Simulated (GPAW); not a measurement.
# PtSeS (1T multilayer): G0W0 with GPAW, start to end, part 2 of 2

How does a plane-wave GW calculation on PtSeS (1T multilayer) run from the first input to the gap?

GPAW 26.7.0; LDA and many-body steps on it, plane waves. Known limits of the many-body steps: not at the basis limit; no spin polarisation; d states lean on the start; no spin-orbit coupling.

So far. Step 3 (Ground state): The gap is indirect, with the least direct gap 0.69 eV higher. Step 4 (Bands along the symmetry lines): The gap is 0.313 eV, +0.025 eV from the run before at this level.

## Step 5: Empty states on the mesh, 9×9×1 mesh, 363 bands

Level of this step: DFT, LDA, plane waves, PAW (GPAW).

The sums over transitions need many empty states on a uniform mesh; this step solves for them.

File run.py:

```python
import json
import numpy as np
from gpaw.mpi import world
from gpaw import GPAW

calc = GPAW('gs.gpw').fixed_density(kpts={'size': (9, 9, 1), 'gamma': True},
    parallel={'domain': 1, 'band': 1},
    txt='nscf.txt')
calc.diagonalize_full_hamiltonian(nbands=363)
calc.write('full.gpw', mode='all')
res = {}
kpts = calc.get_ibz_k_points()
res['kpts'] = kpts
res['eigenvalues'] = [calc.get_eigenvalues(kpt=k) for k in range(len(kpts))]
res['n_electrons'] = calc.get_number_of_electrons()

if world.rank == 0:
    with open('result.json', 'w') as f:
        json.dump(res, f, default=lambda x: x.tolist())
```

Started as:

```console
> mpirun -n 8 gpaw python run.py
```

Numbers of over 12 decimals in the logs are rounded to 6 here.

Output:

```text
Diagonalizing LCAO Hamiltonian
Converting LCAO to pw mode
convergence criteria:
- Maximum integral of absolute [eigenst]ate change: 4e-08 eV^2 / valence electron
maximum number of iterations: 100

SCF iterations
|iter     |     time |      energy | eigst |  dens |
|iter:   1|  |             | +0.54 |       |
|iter:   2|  |             | -0.50 |       |
|iter:   3|  |             | -1.09 |       |
[...]
|iter:  22|  |             | -6.89 |       |
|iter:  23|  |             | -6.96 |       |
|iter:  24|  |             | -7.53c|       |
SCF steps: 24
  __  _  _
 | _ |_)|_||  |
 |__||  | ||/\| - 26.7.0

Input parameters:
  mode=PW(ecut=450.000000),
  convergence={'density': 1e-06, 'bands': -3},
  gpts=array([18, 18, 96]),
  kpts=MonkhorstPack(size=(9, 9, 1), gamma=True),
  maxiter=100,
  nbands=37,
  occupations=Occupations(name='fermi-dirac', width=0.001, fixmagmom=False),
  parallel={'domain': 1, 'band': 1},
  xc=XC(name='LDA')
Matrix size: 4711x4711
# Writing to full.gpw (mode='all')
  [... matrices ...]

timing:  # [seconds]
  Total: 374.230  # ━━━━━━━━━━━━━━━━━━━━━━━━━━━━━━━━━━━━━━━━━━━━━━━━━━━━━━━━━
```

The job ended after 6.8 min (8 MPI ranks of Arm Neoverse V1, shared host; peak memory 13 GiB; 43 min of CPU time).

Numbers from this step:

```yaml
gap: 0.2711 eV
k_of_the_valence_top: 0.1111, 0, 0
k_of_the_conduction_bottom: 0.3333, 0.3333, 0
least_direct_gap: 0.8343 eV
k_points_computed: 12
lowest_point_of_the_top_converged_band_above_the_valence_top: 71.8672 eV
```

On this mesh the gap is 0.271 eV.

## Step 6: Screening and self-energy, 9×9×1 mesh, 164 bands, screening to 48 eV

G0W0 replaces the xc potential by the self-energy, built once from these orbitals. Only a window of levels is corrected, while the sums run over the empty bands that the input names.

This step: G0W0 on LDA, plane waves, PAW.

File run.py:

```python
import json
import numpy as np
from gpaw.mpi import world
from gpaw.response.g0w0 import G0W0

gw = G0W0('full.gpw',
    filename='gw',
    kpts=[0, 1, 2, 6],
    bands=(26, 30),
    ecut=48,
    nbands=164,
    truncation='2D',
    integrate_gamma='sphere',
    q0_correction=True,
    frequencies={'type': 'nonlinear', 'domega0': 0.15, 'omega2': 15.0},
    eta=0.1,
    nblocksmax=True)
gw.calculate()
res = {mode: {k: v for k, v in r.items() if k != 'sigma_eskwn'}
       for mode, r in gw.all_results.items()}

if world.rank == 0:
    with open('result.json', 'w') as f:
        json.dump(res, f, default=lambda x: x.tolist())
```

Started as:

```console
> mpirun -n 8 gpaw python run.py
```

Output:

```text
Using integrator: PointIntegrator
NonLinearFrequencyDescriptor(from 0.000 to 95.411 eV, 176 points)
Nonperiodic BCs:  [False False  True]
Using integrator: PointIntegrator
NonLinearFrequencyDescriptor(from 0.000 to 95.411 eV, 176 points)
Nonperiodic BCs:  [False False  True]
Applying analytical 2D correction to W:
    Evaluating Gamma point contribution to W on a 23x23x1 grid
  ___  _ _ _
 |   || | | |
 | | || | | |
 |__ ||_____|
 |___|

BZ k-points: Symmetries present (total): 6

  [... matrices ...]
81 k-points: 9 x 9 x 1 Monkhorst-Pack grid
12 k-points in the irreducible part of the Brillouin zone
       k-points in crystal coordinates                weights
   0:     0.00000000    0.00000000    0.00000000          1/81
   1:     0.11111111    0.00000000    0.00000000          6/81
   2:     0.22222222   -0.11111111    0.00000000          6/81
   3:     0.22222222    0.00000000    0.00000000          6/81
   4:     0.33333333   -0.11111111    0.00000000         12/81
   5:     0.33333333    0.00000000    0.00000000          6/81
   6:     0.33333333    0.33333333    0.00000000          2/81
   7:     0.44444444   -0.22222222    0.00000000          6/81
   8:     0.44444444   -0.11111111    0.00000000         12/81
   9:     0.44444444    0.00000000    0.00000000          6/81
          ...
  11:     0.44444444    0.44444444    0.00000000          6/81

Distributing spins, k-points and bands (1 x 4 x 4) over 1 process
Number of blocks: 8

Quasi particle states:
k-points (IBZ indices): [0, 1, 2, 6]
Band range: (26, 30)
  [... matrices ...]
Computational parameters:
Plane wave cut-off: 48 eV
Number of bands: 164
Coulomb cutoff: 2D
Broadening: 0.1 eV

fxc modes: GW
Kernel: RPA
Using full-frequency real axis integration
Summing all q:

Calculating screened Coulomb potential
2D Coulomb truncation
NonLinearFrequencyDescriptor(from 0.000 to 95.411 eV, 176 points)
Removing empty qpoint cache files...

Calculating chi0 body with:
    Ground state adapter containing:
    Number of spins: 1
    Number of kpoints: 81
    Number of irreducible kpoints: 12
    Number of completely occupied states: 28
    Number of partially occupied states: 28
    Occupied states memory: 13.2890625 M / cpu

    Linear response parametrization:
    q_c: [0.0, 0.0, 0.0]
    Number of frequency points: 176
    Planewave cutoff: 48.0
    Number of bands: 164
    Number of planewaves: 153
    Broadening (eta): 0.1
    comm.size: 8
    kncomm.size: 1
    blockcomm.size: 8

    Memory estimate of potentially large arrays:
        chi0_wGG: 7.858246 M / cpu
Integrating chi0 body.

Symmetries of q_c:
    Direct symmetries (Uq -> q): 6
    Indirect symmetries (TUq -> q): 6
In total 12 allowed symmetries.

  [... matrices ...]
12 groups of equivalent kpoints. 85.185185% reduction.

Integral kind: spectral function
Integrating chi0 head and wings.

Symmetries of q_c:
    Direct symmetries (Uq -> q): 6
    Indirect symmetries (TUq -> q): 6
In total 12 allowed symmetries.

  [... matrices ...]
12 groups of equivalent kpoints. 85.185185% reduction.

Integral kind: spectral function wings

Calculating chi0 body with:
    Ground state adapter containing:
    Number of spins: 1
    Number of kpoints: 81
    Number of irreducible kpoints: 12
    Number of completely occupied states: 28
    Number of partially occupied states: 28
    Occupied states memory: 13.2890625 M / cpu

[... the further q-points ...]

Results:
f:      Occupation numbers
eps:     KS-eigenvalues [eV]
vxc:     KS vxc [eV]
exx:     Exact exchange [eV]
sigma:   Self-energies [eV]
dsigma:  Self-energy derivatives
Z:       Renormalization factors
qp:      QP-energies [eV]

k-point 0 (0): (0.000, 0.000, 0.000)                GW
band       f     eps     vxc     exx   sigma  dsigma       Z      qp
                                                                   GW
  26   1.000   0.593 -16.697 -18.126   1.863  -0.403   0.713   0.903
  27   1.000   1.347 -16.513 -17.185   1.212  -0.389   0.720   1.736
  28   0.000   3.394 -20.781 -17.137  -1.995  -0.192   0.839   4.776
  29   0.000   3.394 -20.781 -17.137  -1.995  -0.192   0.839   4.776

k-point 1 (1): (0.111, 0.000, 0.000)                GW
band       f     eps     vxc     exx   sigma  dsigma       Z      qp
                                                                   GW
  26   1.000   0.703 -18.207 -20.395   2.581  -0.423   0.703   0.979
  27   1.000   1.609 -17.993 -18.808   1.420  -0.380   0.725   2.048
  28   0.000   2.771 -19.623 -16.134  -2.025  -0.396   0.717   3.820
  29   0.000   3.162 -20.372 -16.772  -2.029  -0.252   0.799   4.416

k-point 2 (2): (0.222, -0.111, 0.000)                GW
band       f     eps     vxc     exx   sigma  dsigma       Z      qp
                                                                   GW
  26   1.000   0.768 -18.559 -20.847   2.683  -0.426   0.701   1.045
  27   1.000   1.295 -18.518 -19.572   1.650  -0.381   0.724   1.727
  28   0.000   2.130 -19.925 -16.742  -1.745  -0.382   0.724   3.171
  29   0.000   2.998 -20.223 -16.471  -2.210  -0.327   0.753   4.159

k-point 3 (6): (0.333, 0.333, 0.000)                GW
band       f     eps     vxc     exx   sigma  dsigma       Z      qp
                                                                   GW
  26   1.000  -0.262 -21.324 -24.406   3.587  -0.420   0.704   0.093
  27   1.000   0.108 -21.444 -24.751   3.769  -0.444   0.693   0.427
  28   0.000   1.880 -20.490 -16.934  -2.052  -0.389   0.720   2.964
  29   0.000   2.409 -21.111 -17.338  -2.156  -0.389   0.720   3.573
```

Run time: 8.5 min. Hardware: 8 MPI ranks; peak memory 4.4 GiB; 56 min of CPU time.

This step gave:

```
G0W0 gap on the mesh                         : 0.9163 eV
least direct G0W0 gap on the computed points : 1.444 eV
Z at the valence top                         : 0.7246
Z at the conduction bottom                   : 0.7201
starting gap on the mesh                     : 0.2711 eV
k of the valence top                         : 0.1111, 0, 0
k of the conduction bottom                   : 0.3333, 0.3333, 0
```

The gap on the mesh goes from 0.27 eV to 0.92 eV, a correction of +0.65 eV.

Limits: finite bands, cutoff and mesh; model gap, bands may invert with spin-orbit coupling; no spin polarisation; d states lean on the start; no spin-orbit coupling. v1 is the top filled band, c1 the lowest empty one. The levels before and after the correction (eV, zero at the valence-band top of each column):

```
           conduction bottom  valence top
Kohn-Sham               0.27         0.00
     G0W0               0.92         0.00
```

```
                        level  energy (eV)
Kohn-Sham      (0.111 0 0) v2       -0.906
Kohn-Sham      (0.111 0 0) v1        0.000
Kohn-Sham      (0.111 0 0) c1        1.162
Kohn-Sham      (0.111 0 0) c2        1.553
Kohn-Sham  (0.333 0.333 0) v2       -1.871
Kohn-Sham  (0.333 0.333 0) v1       -1.501
Kohn-Sham  (0.333 0.333 0) c1        0.271
Kohn-Sham  (0.333 0.333 0) c2        0.800
     G0W0      (0.111 0 0) v2       -1.068
     G0W0      (0.111 0 0) v1        0.000
     G0W0      (0.111 0 0) c1        1.772
     G0W0      (0.111 0 0) c2        2.369
     G0W0  (0.333 0.333 0) v2       -1.954
     G0W0  (0.333 0.333 0) v1       -1.620
     G0W0  (0.333 0.333 0) c1        0.916
     G0W0  (0.333 0.333 0) c2        1.525
```

## Step 7: Where the time went

Times are wall times on 8 MPI ranks of Arm Neoverse V1, shared host, good to a factor of about two.

```
                          step     time  share  memory (GiB)
                    relaxation  8.4 min   33 %           2.5
                  ground state     39 s    3 %           1.4
bands along the symmetry lines     61 s    4 %           1.6
      empty states on the mesh  6.8 min   27 %            13
     screening and self-energy  8.5 min   33 %           4.4
```

## Step 8: Outcome

```
LDA gap              : 0.29 eV, indirect
G0W0 gap on the mesh : 0.92 eV
GW settings          : 9×9×1 mesh, 164 bands, screening to 48 eV, full frequency, Hilbert transform
known limits         : not at the basis limit; no spin polarisation; d states lean on the start; no spin-orbit coupling
```

**Reading.** G0W0 moves the gap on the mesh from 0.27 eV to 0.92 eV (+0.65 eV), with Z of 0.72 and 0.72 at the edges. Bands and cutoff are finite, so the gap is not at the basis limit. The miss can reach some tenths of an eV and take either sign; the mesh is an error of its own. These stock PAW sets were not made for GW; the filled d or f shell of Se lies in the frozen core, which bears on start and correction. The runs have no spin polarisation. For a closed low-spin shell that is the natural state; where a d or f shell is open it is a constraint, and the gap is then not the crystal's own. With d states at the gap, one-shot GW leans hard on its start. The many-body steps are scalar-relativistic: spin-orbit coupling is not in them.

[Paths, hosts, dates, memory and timing lines, banners, echoed tables and standing remarks are left out of the program output.]

[Logs are printed without paths, hosts, clocks, repeated set-up lines and the standing remarks that a program may print on its own settings, such as how far it seeks lower states.]

[Runs of the session that timed out or met a known fault of the program may be left out.]

[Hosts, paths, dates, database ids (printed as entryN), source tags and the programs' standing remarks are cut or masked in the printed files.]
